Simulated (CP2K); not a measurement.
Two runs for the S L₂,₃ edge of methanesulfonic acid. Run A: CP2K XAS_TDP, all-electron GAPW, PBEh(45%), aug-cc-pVDZ, TDA, ZORA, spin–orbit coupling. Run B differs in one setting.

First lines with a strength over 0.0003. A:

```csv
atom,energy (eV),states,"strength, one atom"
S2 (bonded to C and 3 O),169.77,2,0.0040
,170.73,1,0.0010
,170.75,1,0.0015
,170.84,2,0.0007
,170.86,2,0.0005
```

B:

```
                    atom  energy (eV)  states  strength, one atom
S2 (bonded to C and 3 O)       166.00       2              0.0046
                               166.19       1              0.0007
                               166.51       1              0.0008
                               166.60       1              0.0028
                               166.92       1              0.0003
```

Q: Which was it: the functional, GW2X switched on, the basis?

The functional (functional from PBEh(45%) to PBE0; the lines alone don't name the new value). A functional moves all lines by electronvolts and changes their spacings and strengths. The lowest line over the strength cut lies at 166.00 eV, against 169.77 eV (PBEh(45%), aug-cc-pVDZ).

Measured cost of the runs behind these results (CP2K, core-level spectrum, CH4O3S, 9 atoms, basis aug-cc-pVDZ), all on 2 threads of Arm Neoverse V2, shared host:

| level | wall time |
| --- | --- |
| PBEh(45%), all-electron | 43 s |
| PBE0, all-electron | 44 s |

[Banner, clock and machine lines of the logs are left out without a mark of their own.]

[Logs are printed without paths, hosts, clocks, repeated set-up lines and the standing remarks that a program may print on its own settings, such as how far it seeks lower states.]

[Hosts, paths, dates, database ids (printed as entryN), source tags and the programs' standing remarks are cut or masked in the printed files.]
